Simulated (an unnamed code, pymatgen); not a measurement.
# What cell gives these lines?

Radiation: neutrons of λ = 2.41 Å. One phase. Its formula is ScPtC2. Its calculated density is 8.75 g/cm³.

The pattern is calculated, not measured: kinematic powder neutron diffraction, constant wavelength, bound coherent scattering lengths of natural elements, Lorentz factor 1/(sin² θ cos θ), nuclear scattering alone (pymatgen; no thermal factor). Listed are lines of intensity 1 or more between 10° and 120°.

| 2θ (°) | I |
| --- | --- |
| 54.967 | 28.1 |
| 55.243 | 35.2 |
| 58.314 | 27.1 |
| 58.845 | 82.6 |
| 68.955 | 72.2 |
| 81.024 | 2.2 |
| 81.941 | 100.0 |
| 93.379 | 22.3 |
| 105.896 | 96.0 |
| 106.604 | 27.7 |
| 108.586 | 9.5 |
| 109.545 | 58.3 |

Find the lattice, the cell and the symmetry.

The lines index on tetragonal axes, where 1/d² = (h² + k²)/a² + l²/c². Least squares over the listed lines gives 1/a² = 0.074018 and 1/c² = 0.018164 Å⁻².

```
 2θ (°)  1/d² obs  hkl  1/d² calc
 54.967   0.14668  102    0.14667
 55.243   0.14804  110    0.14804
 58.314   0.16347  003    0.16348
 58.845   0.16620  111    0.16620
 68.955   0.22069  112    0.22069
 81.024   0.29062  004    0.29062
 81.941   0.29607  200    0.29607
 93.379   0.36464  104    0.36464
105.896   0.43866  114    0.43866
106.604   0.44275  212    0.44275
108.586   0.45410  005    0.45410
109.545   0.45955  203    0.45955
```

Cell: a = 3.6756 Å, c = 7.4198 Å; volume 100.2 Å³.

In the true structure no condition holds for general hkl: the lattice is primitive. Further conditions: hk0: h+k=2n (conditions on zones mark glide planes, those on rows screw axes). Absences alone leave P4/n and P4/nmm; intensities must choose among them.

Z = ρV/(1.6605 M) = 8.75 × 100.2/(1.6605 × 264.06) = 2.00, so Z = 2.

The pattern was computed from this structure, ScPtC₂, P4/nmm (no. 129, origin choice 1):

```csv
site,atom,x,y,z
2a,Pt,1/2,1/2,0
2c,Sc,1/2,0,0.3474
2c,C,1/2,0,0.6371
2c,C,1/2,0,0.8192
```

The structure is made up (other elements in a known structure type) and was relaxed with DFT (PBE) in that symmetry; it need not be stable.

Run times and hardware (ScPtC2), all on 4 threads of AMD EPYC 7R43 (Zen 3), shared host:

| program | run | level | atoms | k-mesh | cutoff | wall time |
| --- | --- | --- | --- | --- | --- | --- |
| pymatgen | neutron powder pattern | – | – | – | – | 1.8 s |
| unnamed code | cell relaxation | PBE | 8 | 8×8×4 | 420 eV | 23 s |

[Logs are printed without paths, hosts, clocks, repeated set-up lines and the standing remarks that a program may print on its own settings, such as how far it seeks lower states.]

[A formula made up here can match a known compound.]
